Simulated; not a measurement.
# W(100) film, 4 layers, adrow: surface scattering

Aim: how much of the in-plane current does the surface defect in W(100) film, 4 layers, adrow reflect?

Program: an electronic-structure code. Level of theory: plane-wave DFT, PBE, PAW files; relaxation of the atoms about the surface defect; PAW set soft_1, in the first sound run; inputs show where later runs differ. Results are calculated unless marked as measured.

### 1. Set-up

The cell holds 49 atoms: 49 W. Its edges and angles: a = 17.330 Å, b = 3.165 Å, c = 37.978 Å, α = 90.0°, β = 90.0°, γ = 90.0°. It derives from W. Vacuum lies along a. The structure's axis is c.

### 2. Relaxing about the defect

The neighbours of the defect are let go while the lead's layers stay on their sites, since a lead must repeat to 0.01 Å.

Input file input.yaml:

```yaml
crystal:
  lattice:
    - [17.3296, 0.0, 0.0]
    - [0.0, 3.1648, 0.0]
    - [0.0, 0.0, 37.9776]
  atoms:
    - { symbol: W, position: [0.2596713138, 0.0, 0.0] }
    - { symbol: W, position: [0.3509832887, 0.5, 0.0416666667] }
    - { symbol: W, position: [0.4422952636, 0.0, 0.0] }
    - { symbol: W, position: [0.5336072385, 0.5, 0.0416666667] }
    - { symbol: W, position: [0.2596713138, 0.0, 0.0833333333] }
    - { symbol: W, position: [0.3509832887, 0.5, 0.125] }
    - { symbol: W, position: [0.4422952636, 0.0, 0.0833333333] }
    - { symbol: W, position: [0.5336072385, 0.5, 0.125] }
    - { symbol: W, position: [0.2596713138, 0.0, 0.1666666667] }
    - { symbol: W, position: [0.3509832887, 0.5, 0.2083333333] }
    - { symbol: W, position: [0.4422952636, 0.0, 0.1666666667] }
    - { symbol: W, position: [0.5336072385, 0.5, 0.2083333333] }
    - { symbol: W, position: [0.2596713138, 0.0, 0.25] }
    - { symbol: W, position: [0.3509832887, 0.5, 0.2916666667] }
    - { symbol: W, position: [0.4422952636, 0.0, 0.25] }
    - { symbol: W, position: [0.5336072385, 0.5, 0.2916666667] }
    - { symbol: W, position: [0.2596713138, 0.0, 0.3333333333] }
    - { symbol: W, position: [0.3509832887, 0.5, 0.375] }
    - { symbol: W, position: [0.4422952636, 0.0, 0.3333333333] }
    - { symbol: W, position: [0.5336072385, 0.5, 0.375] }
    - { symbol: W, position: [0.2596713138, 0.0, 0.4166666667] }
    - { symbol: W, position: [0.3509832887, 0.5, 0.4583333333] }
    - { symbol: W, position: [0.4422952636, 0.0, 0.4166666667] }
    - { symbol: W, position: [0.5336072385, 0.5, 0.4583333333] }
    - { symbol: W, position: [0.2596713138, 0.0, 0.5] }
    - { symbol: W, position: [0.3509832887, 0.5, 0.5416666667] }
    - { symbol: W, position: [0.4422952636, 0.0, 0.5] }
    - { symbol: W, position: [0.5336072385, 0.5, 0.5416666667] }
    - { symbol: W, position: [0.2596713138, 0.0, 0.5833333333] }
    - { symbol: W, position: [0.3509832887, 0.5, 0.625] }
    - { symbol: W, position: [0.4422952636, 0.0, 0.5833333333] }
    - { symbol: W, position: [0.5336072385, 0.5, 0.625] }
    - { symbol: W, position: [0.2596713138, 0.0, 0.6666666667] }
    - { symbol: W, position: [0.3509832887, 0.5, 0.7083333333] }
    - { symbol: W, position: [0.4422952636, 0.0, 0.6666666667] }
    - { symbol: W, position: [0.5336072385, 0.5, 0.7083333333] }
    - { symbol: W, position: [0.2596713138, 0.0, 0.75] }
    - { symbol: W, position: [0.3509832887, 0.5, 0.7916666667] }
    - { symbol: W, position: [0.4422952636, 0.0, 0.75] }
    - { symbol: W, position: [0.5336072385, 0.5, 0.7916666667] }
    - { symbol: W, position: [0.2596713138, 0.0, 0.8333333333] }
    - { symbol: W, position: [0.3509832887, 0.5, 0.875] }
    - { symbol: W, position: [0.4422952636, 0.0, 0.8333333333] }
    - { symbol: W, position: [0.5336072385, 0.5, 0.875] }
    - { symbol: W, position: [0.2596713138, 0.0, 0.9166666667] }
    - { symbol: W, position: [0.3509832887, 0.5, 0.9583333333] }
    - { symbol: W, position: [0.4422952636, 0.0, 0.9166666667] }
    - { symbol: W, position: [0.5336072385, 0.5, 0.9583333333] }
    - { symbol: W, position: [0.617687003, 0.0, 0.5] }
kpoints:
  mp_grid: { grid: [1, 7, 1] }
hamiltonian:
  xc: pbe
  pseudopotentials: { kind: paw, paw: { folder: soft_1 } }
scf:
  occupations: { method: fermi_dirac, width: 0.1 }
relax:
  f_tol: 0.03
  max_steps: 40
  constraints:
    - { sites: [0, 1, 2, 3, 4, 5, 6, 7, 8, 9, 10, 11, 12, 13, 14, 15, 16, 17, 20, 21, 24, 25, 28, 29, 32, 33, 35, 36, 37, 38, 39, 40, 41, 42, 43, 44, 45, 46, 47] }
```

On the command line:

```console
> dft run input.yaml --threads 8 --pin off --max-ram 15360MiB --backend cpu --events-out ev --progress --plain --runs-dir out
```

Numbers of over 12 decimals in the logs are rounded to 6 here.

Log:

```text
Engine: dft, x86_64-unknown-linux-gnu
Pseudopotentials: kind: paw
Pseudopotential: W, paw, valence charge 14, recommended cutoff 420 eV (normal), soft_1/W.paw
Functional definition: PBE
  parameter kappa = 0.804
  parameter beta = 0.066725
  exchange = pbe_x(kappa = kappa, mu = beta*pi^2/3)
  correlation = pbe_c(beta = beta)
Crystal: 49 atoms, lattice volume = 2082.871 Å³
Basis set: ecut = 420 eV, 40777 PW (Γ), exchange–correlation on 240×48×512 points (8 copies of the dense FFT grid, shifted against one another)
Bands: 412, of which v1, the nominal top of the filled ones, is band 343 counted from 1 (342 counted from 0)
Symmetry: 4 space group operations
Space group: Pmm2 (ITA 25), of the structure as read, at distance tolerance 1.3e-4 Å
k-points: 4 of 7
Non-local potential: W, projectors of the file, l = 0: 3, l = 1: 2, l = 2: 2, l = 3: 1
PAW form: soft (Blöchl's): semilocal exchange-correlation on the pseudo side does not see the compensation charge
PAW one-centre angular grid: W, 590 points (default); XC on 64 Gauss nodes
Initial density: superposition of atomic densities (neutral atoms: chi_scale 0, normalization atom)
Initial wavefunctions: pseudopotential atomic-orbital guess
Functional: x = pbe(κ = 0.804, μ = 0.219515), c = pbe(β = 0.066725)
SCF iter   1: F=—  HF=-508888.182102 eV  |F-HF|=—  |Δ(HF+E_count)|=         —  Δρ=5.07e-2  dr2=3.44e2  ethr=3.10e-3  ⟨swp⟩=9.2  Hψ=7817  notcnv=0
preconditioner: auto → LDOS  [metal: Δε(μ)=0.015 eV  Ē_g=4.728 eV  σ=0.100 eV  W_gap=0.04  n_scr=388 (ndim 8)  ℏωp=14.0 eV  f_vac=0.493  D(μ)=38.13/eV (n_scr^D=168)  β→1.0]
SCF iter   2: F=—  HF=-508886.972134 eV  |F-HF|=—  |Δ(HF+E_count)|=    1.21e0  Δρ=5.77e-2  dr2=7.30e2  ethr=3.10e-3  ⟨swp⟩=13.8  Hψ=8786  notcnv=0  defer=1
SCF iter   3: F=—  HF=-508847.413967 eV  |F-HF|=—  |Δ(HF+E_count)|=    3.96e1  Δρ=8.52e-3  dr2=7.95e0  ethr=3.10e-3  ⟨swp⟩=7.8  Hψ=5279  notcnv=0
SCF iter   4: F=—  HF=-508846.866338 eV  |F-HF|=—  |Δ(HF+E_count)|=   5.48e-1  Δρ=2.98e-3  dr2=6.29e-1  ethr=1.16e-3  ⟨swp⟩=5.8  Hψ=2821  notcnv=0  defer=2
SCF iter   5: F=—  HF=-508846.839341 eV  |F-HF|=—  |Δ(HF+E_count)|=   2.70e-2  Δρ=1.15e-3  dr2=1.46e-1  ethr=9.17e-5  ⟨swp⟩=2.0  Hψ=2499  notcnv=0
SCF iter   6: F=—  HF=-508846.834965 eV  |F-HF|=—  |Δ(HF+E_count)|=   4.38e-3  Δρ=3.76e-4  dr2=1.35e-2  ethr=2.13e-5  ⟨swp⟩=2.0  Hψ=2261  notcnv=0
SCF iter   7: F=—  HF=-508846.836277 eV  |F-HF|=—  |Δ(HF+E_count)|=   1.31e-3  Δρ=1.25e-4  dr2=8.26e-4  ethr=1.97e-6  ⟨swp⟩=2.8  Hψ=2296  notcnv=0
SCF iter   8: F=—  HF=-508846.836630 eV  |F-HF|=—  |Δ(HF+E_count)|=   3.53e-4  Δρ=5.10e-5  dr2=1.89e-4  ethr=1.20e-7  ⟨swp⟩=3.2  Hψ=2940  notcnv=0
SCF iter   9: F=—  HF=-508846.836634 eV  |F-HF|=—  |Δ(HF+E_count)|=   3.32e-6  Δρ=1.80e-5  dr2=2.94e-5  ethr=2.76e-8  ⟨swp⟩=2.0  Hψ=2336  notcnv=0
SCF iter  10: F=-508846.836639 eV  HF=-508846.836639 eV  |F-HF|=3.02e-8  |Δ(HF+E_count)|=   5.19e-6  Δρ=5.30e-6  dr2=1.44e-6  ethr=3.28e-9  ⟨swp⟩=4.2  Hψ=4749  notcnv=0
SCF 1 converged in 10 iterations: F = -508846.836639 eV  dr2 = 1.44e-6
  greatest PAW one-centre occupation: 0.999 electrons in one spin orbital (limit 2), on the W atom at site 38 (counted from 0), in its partial waves of l = 0
relax step   1: F+E_penalty+E_count = -508846.83663875 eV  Δ(F+E_penalty+E_count) = +0.000e0 eV  max|allowed force component| = 1.996e0 eV/Å  Δτ_max = 0.0000 Å  (10 SCF iters, dr2 threshold 2.25e-5 eV, accepted)
Initial density: handed on by an earlier stage of this run
Initial wavefunctions: those handed on with the density
iter 1 solved again at ethr=1.37e-3 eV; its pass at ethr=3.10e-3 eV (dr2=9.40e0 eV) is discarded
SCF iter   1: F=—  HF=-508847.464586 eV  |F-HF|=—  |Δ(HF+E_count)|=         —  Δρ=8.73e-3  dr2=9.88e0  ethr=1.37e-3  ⟨swp⟩=2.0  Hψ=5983  notcnv=0
preconditioner: auto → LDOS  [metal: Δε(μ)=0.016 eV  Ē_g=4.018 eV  σ=0.100 eV  W_gap=0.04  n_scr=388 (ndim 8)  ℏωp=14.0 eV  f_vac=0.501  D(μ)=67.64/eV (n_scr^D=510)  β→1.0]
SCF iter   2: F=—  HF=-508847.184206 eV  |F-HF|=—  |Δ(HF+E_count)|=   2.80e-1  Δρ=3.53e-3  dr2=1.08e0  ethr=1.37e-3  ⟨swp⟩=3.5  Hψ=2577  notcnv=0
SCF iter   3: F=—  HF=-508847.087501 eV  |F-HF|=—  |Δ(HF+E_count)|=   9.67e-2  Δρ=1.32e-3  dr2=1.34e-1  ethr=1.58e-4  ⟨swp⟩=3.5  Hψ=3112  notcnv=0
SCF iter   4: F=—  HF=-508847.065233 eV  |F-HF|=—  |Δ(HF+E_count)|=   2.23e-2  Δρ=2.64e-4  dr2=6.57e-3  ethr=1.95e-5  ⟨swp⟩=3.0  Hψ=3359  notcnv=0
SCF iter   5: F=—  HF=-508847.067440 eV  |F-HF|=—  |Δ(HF+E_count)|=   2.21e-3  Δρ=9.28e-5  dr2=3.68e-4  ethr=9.57e-7  ⟨swp⟩=2.2  Hψ=2466  notcnv=0
SCF iter   6: F=—  HF=-508847.067582 eV  |F-HF|=—  |Δ(HF+E_count)|=   1.42e-4  Δρ=3.67e-5  dr2=7.79e-5  ethr=5.37e-8  ⟨swp⟩=3.0  Hψ=2319  notcnv=0
SCF iter   7: F=-508847.067606 eV  HF=-508847.067608 eV  |F-HF|=1.74e-6  |Δ(HF+E_count)|=   2.60e-5  Δρ=1.18e-5  dr2=7.65e-6  ethr=1.14e-8  ⟨swp⟩=4.2  Hψ=4870  notcnv=0
SCF 2 converged in 7 iterations: F = -508847.067606 eV  dr2 = 7.65e-6
  greatest PAW one-centre occupation: 0.999 electrons in one spin orbital (limit 2), on the W atom at site 34 (counted from 0), in its partial waves of l = 0
relax step   2: F+E_penalty+E_count = -508847.06760603 eV  Δ(F+E_penalty+E_count) = -2.310e-1 eV  max|allowed force component| = 1.972e0 eV/Å  Δτ_max = 0.1946 Å  (7 SCF iters, dr2 threshold 1.00e-4 eV, accepted)
SCF iter   1: F=—  HF=-508847.488222 eV  |F-HF|=—  |Δ(HF+E_count)|=         —  Δρ=3.84e-3  dr2=2.70e0  ethr=2.53e-3  ⟨swp⟩=4.8  Hψ=2894  notcnv=0  defer=1
preconditioner: auto → LDOS  [metal: Δε(μ)=0.023 eV  Ē_g=3.998 eV  σ=0.100 eV  W_gap=0.06  n_scr=388 (ndim 8)  ℏωp=14.0 eV  f_vac=0.499  D(μ)=68.58/eV (n_scr^D=514)  β→1.0]
SCF iter   2: F=—  HF=-508847.442797 eV  |F-HF|=—  |Δ(HF+E_count)|=   4.54e-2  Δρ=1.46e-3  dr2=2.00e-1  ethr=3.94e-4  ⟨swp⟩=2.2  Hψ=2307  notcnv=0
SCF iter   3: F=—  HF=-508847.428223 eV  |F-HF|=—  |Δ(HF+E_count)|=   1.46e-2  Δρ=6.26e-4  dr2=2.61e-2  ethr=2.92e-5  ⟨swp⟩=3.0  Hψ=3029  notcnv=0
SCF iter   4: F=—  HF=-508847.425376 eV  |F-HF|=—  |Δ(HF+E_count)|=   2.85e-3  Δρ=1.22e-4  dr2=1.77e-3  ethr=3.80e-6  ⟨swp⟩=3.0  Hψ=3244  notcnv=0
SCF iter   5: F=—  HF=-508847.425479 eV  |F-HF|=—  |Δ(HF+E_count)|=   1.03e-4  Δρ=5.71e-5  dr2=1.98e-4  ethr=2.58e-7  ⟨swp⟩=2.5  Hψ=2409  notcnv=0
SCF iter   6: F=-508847.425480 eV  HF=-508847.425483 eV  |F-HF|=3.79e-6  |Δ(HF+E_count)|=   4.17e-6  Δρ=1.99e-5  dr2=1.66e-5  ethr=1.46e-8  ⟨swp⟩=3.0  Hψ=5911  notcnv=0
SCF 3 converged in 6 iterations: F = -508847.425480 eV  dr2 = 1.66e-5
[...]
SCF iter   4: F=—  HF=-508847.428440 eV  |F-HF|=—  |Δ(HF+E_count)|=   1.90e-3  Δρ=5.37e-6  dr2=1.69e-6  ethr=4.35e-9  ⟨swp⟩=3.0  Hψ=2856  notcnv=0
SCF iter   5: F=—  HF=-508847.428440 eV  |F-HF|=—  |Δ(HF+E_count)|=   2.04e-8  Δρ=1.77e-6  dr2=1.75e-7  ethr=2.47e-10  ⟨swp⟩=2.8  Hψ=3259  notcnv=0
SCF iter   6: F=-508847.428440 eV  HF=-508847.428440 eV  |F-HF|=4.07e-10  |Δ(HF+E_count)|=   9.90e-8  Δρ=7.38e-7  dr2=2.58e-8  ethr=1.46e-11  ⟨swp⟩=5.2  Hψ=5395  notcnv=0
SCF 6 converged in 6 iterations: F = -508847.428440 eV  dr2 = 2.58e-8
relax step   6: F+E_penalty+E_count = -508847.42844049 eV  Δ(F+E_penalty+E_count) = -3.179e-4 eV  max|allowed force component| = 1.701e-2 eV/Å  Δτ_max = 0.0039 Å  (6 SCF iters, accepted)
SCF converged after 6 iterations
Free energy (F): -508847.428440 eV
Harris-Foulkes:  -508847.428440 eV  (|F-HF|=4.07e-10)
Internal energy: -508845.180609 eV  (E = F + TS)
E sigma→0 (E₀):  -508846.304525 eV
Entropy (-TS):   -2.247832 eV (-45.874 meV/atom)
Fermi energy:    5.833997 eV
--- Per-component energies (eV) ---
  E_band       = -15195.152161
  E_kinetic    = 20538.313987
  E_local      = -433972.753350  (includes V_loc(G=0)·N_el)
  E_nonlocal   = -1215.587851
  E_hartree    = 209310.208975
  E_xc         = -13024.015009
  E_vxc        = -11211.137704  (∫ρ·V_xc dr)
  E_paw        = -420309.347406  (= ΣΔE_a)
  E_vpaw       = -7954.425523  (= ΣTr[D̂ρ^β])
  E_aug_tail   = 0.007320  (compensation charges beyond the density's cutoff)
  E_ewald      = 129827.992725
  E_smearing   = -2.247832  (= −TS)
  E_closure    = 0.000000  (closes the sum)
  Σ components = -508847.428440   (vs F -508847.428440, Δ=0.00e0)
--- Forces (eV/Å), atoms counted from 1 ---
  atom   1  W      1.46487795     0.00000000    -0.00000000
  atom   2  W     -1.96525883     0.00000000     0.00071555
  atom   3  W      1.97203182     0.00000000    -0.00000000
  atom   4  W     -1.47595600    -0.00000000    -0.00810285
  atom   5  W      1.45614678    -0.00000000    -0.01400256
  atom   6  W     -1.96464600     0.00000000     0.01557752
  atom   7  W      1.96884837    -0.00000000    -0.00717409
  atom   8  W     -1.46577344     0.00000000     0.00533359
  atom   9  W      1.45665039    -0.00000000    -0.01639774
  atom  10  W     -1.93295104     0.00000000     0.00042313
  atom  11  W      1.99606464    -0.00000000    -0.01143573
  atom  12  W     -1.53561493    -0.00000000    -0.01945747
  atom  13  W      1.52888095     0.00000000     0.09120325
  atom  14  W     -1.82477692     0.00000000     0.03015419
  atom  15  W      1.90339443    -0.00000000    -0.09572902
  atom  16  W     -0.98119519    -0.00000000    -0.48988893
  atom  17  W      1.88458600     0.00000000     0.03832828
  atom  18  W     -1.85411644    -0.00000000    -0.09583336
  atom  19  W      0.00681024    -0.00000000    -0.00376685
  atom  20  W     -0.00158254     0.00000000     0.01012433
  atom  21  W      1.74437780    -0.00000000    -0.13171216
  atom  22  W     -1.47629302    -0.00000000    -0.09288551
  atom  23  W     -0.00188328    -0.00000000    -0.00385034
  atom  24  W     -0.00620739     0.00000000     0.00305817
  atom  25  W      1.63123159     0.00000000    -0.00000000
  atom  26  W     -1.47629302     0.00000000     0.09288551
  atom  27  W     -0.00421116     0.00000000    -0.00000000
  atom  28  W     -0.00620739    -0.00000000    -0.00305817
  atom  29  W      1.74437780     0.00000000     0.13171216
  atom  30  W     -1.85411644     0.00000000     0.09583336
  atom  31  W     -0.00188328     0.00000000     0.00385034
  atom  32  W     -0.00158254    -0.00000000    -0.01012433
  atom  33  W      1.88458600    -0.00000000    -0.03832828
  atom  34  W     -1.82477692    -0.00000000    -0.03015419
  atom  35  W      0.00681024     0.00000000     0.00376685
  atom  36  W     -0.98119519     0.00000000     0.48988893
  atom  37  W      1.52888095    -0.00000000    -0.09120325
  atom  38  W     -1.93295104    -0.00000000    -0.00042313
  atom  39  W      1.90339443     0.00000000     0.09572902
  atom  40  W     -1.53561493     0.00000000     0.01945747
  atom  41  W      1.45665039     0.00000000     0.01639774
  atom  42  W     -1.96464600    -0.00000000    -0.01557752
  atom  43  W      1.99606464     0.00000000     0.01143573
  atom  44  W     -1.46577344    -0.00000000    -0.00533359
  atom  45  W      1.45614678     0.00000000     0.01400256
  atom  46  W     -1.96525883    -0.00000000    -0.00071555
  atom  47  W      1.96884837     0.00000000     0.00717409
  atom  48  W     -1.47595600     0.00000000     0.00810285
  atom  49  W      0.01701241     0.00000000     0.00000000
  max |Σ_I F_I| component: 4.82e-5 eV/Å
--- Relaxed structure (6 steps of the walk, 6 accepted, 0 SCFs on fresh bases) ---
  F+E_penalty+E_count = -508847.42844049 eV   max|allowed force component| = 1.701e-2 eV/Å
  atoms:
    - { symbol: W, position: [0.2596713138, 0.0, 0.0] }
    - { symbol: W, position: [0.3509832887, 0.500000, 0.041667] }
    - { symbol: W, position: [0.4422952636, 0.0, 0.0] }
    - { symbol: W, position: [0.5336072385, 0.500000, 0.041667] }
    - { symbol: W, position: [0.2596713138, 0.0, 0.083333] }
    - { symbol: W, position: [0.3509832887, 0.500000, 0.125000] }
    - { symbol: W, position: [0.4422952636, 0.0, 0.083333] }
    - { symbol: W, position: [0.5336072385, 0.500000, 0.125000] }
    - { symbol: W, position: [0.2596713138, 0.0, 0.166667] }
    - { symbol: W, position: [0.3509832887, 0.500000, 0.2083333333] }
    - { symbol: W, position: [0.4422952636, 0.0, 0.166667] }
    - { symbol: W, position: [0.5336072385, 0.500000, 0.2083333333] }
    - { symbol: W, position: [0.2596713138, 0.0, 0.250000] }
    - { symbol: W, position: [0.3509832887, 0.500000, 0.291667] }
    - { symbol: W, position: [0.4422952636, 0.0, 0.250000] }
    - { symbol: W, position: [0.5336072385, 0.500000, 0.291667] }
    - { symbol: W, position: [0.2596713138, 0.0, 0.333333] }
    - { symbol: W, position: [0.3509832887, 0.500000, 0.375] }
    - { symbol: W, position: [0.449473, -3.347330646057e-19, 0.332831] }
    - { symbol: W, position: [0.527956, 0.500000, 0.375132] }
    - { symbol: W, position: [0.2596713138, 0.0, 0.4166666667] }
    - { symbol: W, position: [0.3509832887, 0.500000, 0.4583333333] }
    - { symbol: W, position: [0.446585, -2.583613157677204e-19, 0.416279] }
    - { symbol: W, position: [0.535665, 0.500000, 0.458993] }
    - { symbol: W, position: [0.2596713138, 0.0, 0.500000] }
    - { symbol: W, position: [0.3509832887, 0.500000, 0.5416666667] }
    - { symbol: W, position: [0.443135, 0, 0.500000] }
    - { symbol: W, position: [0.535665, 0.500000, 0.541007] }
    - { symbol: W, position: [0.2596713138, 0.0, 0.5833333333] }
    - { symbol: W, position: [0.3509832887, 0.500000, 0.625000] }
    - { symbol: W, position: [0.446585, 2.583613157677058e-19, 0.583721] }
    - { symbol: W, position: [0.527956, 0.500000, 0.624868] }
    - { symbol: W, position: [0.2596713138, 0.0, 0.6666666667] }
    - { symbol: W, position: [0.3509832887, 0.500000, 0.7083333333] }
    - { symbol: W, position: [0.449473, 3.347330646057056e-19, 0.667169] }
    - { symbol: W, position: [0.5336072385, 0.500000, 0.7083333333] }
    - { symbol: W, position: [0.2596713138, 0.0, 0.75] }
    - { symbol: W, position: [0.3509832887, 0.500000, 0.791667] }
    - { symbol: W, position: [0.4422952636, 0.0, 0.75] }
    - { symbol: W, position: [0.5336072385, 0.500000, 0.791667] }
    - { symbol: W, position: [0.2596713138, 0.0, 0.833333] }
    - { symbol: W, position: [0.3509832887, 0.500000, 0.875] }
    - { symbol: W, position: [0.4422952636, 0.0, 0.833333] }
    - { symbol: W, position: [0.5336072385, 0.500000, 0.875] }
    - { symbol: W, position: [0.2596713138, 0.0, 0.916667] }
    - { symbol: W, position: [0.3509832887, 0.500000, 0.9583333333] }
    - { symbol: W, position: [0.4422952636, 0.0, 0.916667] }
    - { symbol: W, position: [0.5336072385, 0.500000, 0.9583333333] }
    - { symbol: W, position: [0.614165, 0, 0.500000] }
```

Run time: 8.9 min. Hardware: 8 threads of Intel Xeon at 2.70GHz, shared host; peak memory 10 GiB; 63 min of CPU time.

Step by step:

```
step  energy less that of the first step (eV)  largest force component (eV/Å)
   1                                   0.0000                          1.9963
   2                                  -0.2310                          1.9716
   3                                  -0.5888                          0.1240
   4                                  -0.5910                          0.0501
   5                                  -0.5915                          0.0384
   6                                  -0.5918                          0.0170
```

Forces are held to the 4 operations that the run works with; a distortion that breaks them can't arise in this run.

The atoms that moved most (Å):

```
atom      dx     dy      dz  length
 W19   0.124  0.000  -0.019   0.126
 W35   0.124  0.000   0.019   0.126
 W32  -0.098  0.000  -0.005   0.098
 W20  -0.098  0.000   0.005   0.098
 W31   0.074  0.000   0.015   0.076
 W23   0.074  0.000  -0.015   0.076
 W49  -0.061  0.000   0.000   0.061
 W28   0.036  0.000  -0.025   0.044
```

Numbers from this step:

```
free energy             : -508847.4284 eV
energy at zero smearing : -508846.3045 eV
Fermi energy            : 5.834 eV
```

The largest force component on a free atom ends at 0.017 eV/Å, under the tolerance of 0.03, after 6 steps.

(Part 1 of 2 ends here.)

[Logs are printed without paths, hosts, clocks, repeated set-up lines and the standing remarks that a program may print on its own settings, such as how far it seeks lower states.]

[Hosts, paths, dates, database ids (printed as entryN), source tags and the programs' standing remarks are cut or masked in the printed files.]
